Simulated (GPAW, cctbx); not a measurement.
# What do these deviations say about the bonding?

CsCuBrCl, P4/nmm (no. 129, origin choice 1), a = 5.0740 Å, b = 5.0740 Å, c = 9.7417 Å, α = 90.00°, β = 90.00°, γ = 90.00°.

```csv
atom,mult.,x,y,z
Cs1,2,1/2,0,0.6991
Br1,2,1/2,1/2,0
Cu1,2,0,1/2,0.9010
Cl1,2,1/2,0,0.3336
```

The cell comes from substitution in a known structure type and wasn't matched to any measured phase.

Absolute values of the static structure factors of the conventional cell from DFT (PBE, GPAW) against free spherical atoms, in electrons:

| hkl | d (Å) | free atoms | crystal |
| --- | --- | --- | --- |
| 001 | 9.742 | 64.51 | 64.53 |
| 002 | 4.871 | 14.11 | 14.21 |
| 101 | 4.500 | 37.94 | 37.62 |
| 110 | 3.588 | 114.07 | 114.19 |
| 102 | 3.514 | 81.46 | 81.05 |
| 111 | 3.367 | 62.70 | 63.22 |
| 003 | 3.247 | 149.13 | 149.70 |
| 112 | 2.889 | 128.51 | 128.78 |
| 103 | 2.735 | 97.87 | 97.78 |
| 200 | 2.537 | 215.19 | 215.17 |

**Question.** Which way does charge move, and which reflections show it best?

Project each element's phase sum on the total phase. At low angle |F| should rise if density moves to atoms that scatter in phase and fall if it moves to atoms that scatter against it.

| hkl | Cs in phase | Br in phase | Cu in phase | Cl in phase | change (e) | (%) |
| --- | --- | --- | --- | --- | --- | --- |
| 001 | -0.6 | +2.0 | +1.6 | -1.0 | +0.02 | 0.0 |
| 002 | +1.6 | -2.0 | -0.6 | +1.0 | +0.11 | +0.8 |
| 101 | +1.9 | 0.0 | -1.2 | -1.7 | -0.32 | -0.9 |
| 110 | +2.0 | -2.0 | +2.0 | +2.0 | +0.11 | +0.1 |
| 102 | +1.2 | 0.0 | +1.9 | -1.7 | -0.41 | -0.5 |
| 111 | +0.6 | +2.0 | -1.6 | +1.0 | +0.52 | +0.8 |
| 003 | +1.6 | +2.0 | -0.6 | +2.0 | +0.57 | +0.4 |
| 112 | +1.6 | +2.0 | -0.6 | +1.0 | +0.27 | +0.2 |

Low-angle reflections that set elements apart and change by more than 0.05 e: 002, 101, 110, 102, 111, 003 and 112. The real-space density gives Voronoi charges Cs +0.20, Br -0.14, Cu +0.15, Cl -0.22 e. The signs that these charges predict hold for 101, 102, 111, 003 and 112 and fail for 002 and 110, so the simple rule can't give the direction here. The reflections see the density near the nuclei and the atoms' change of size and shape; Voronoi cells count what crosses the midplanes.

Measured cost of the runs behind these results (CsCuBrCl), on shared hosts:

| program | run | level | atoms | k-mesh | cutoff | hardware | wall time |
| --- | --- | --- | --- | --- | --- | --- | --- |
| GPAW | relaxation | PBE | 8 | 3×3×2 | 570 eV | 4 MPI ranks of Arm Neoverse V1 | 2.4 min |
| GPAW | SCF and density | PBE | 8 | 4×4×2 | 450 eV | 4 MPI ranks of Arm Neoverse V1 | 21 s |
| cctbx | structure factors | – | – | – | – | 1 thread of Arm Neoverse V1 | 0.54 s |

Each time is that of one step. Some steps read the files of earlier runs, which need not all be listed here.

[Outputs are excerpts: Python notices, other lines and further rows are left out; steps that failed or that the build refused (PBEsol, TPSS) are not shown.]

[Logs are printed without paths, hosts, clocks, repeated set-up lines and the standing remarks that a program may print on its own settings, such as how far it seeks lower states.]
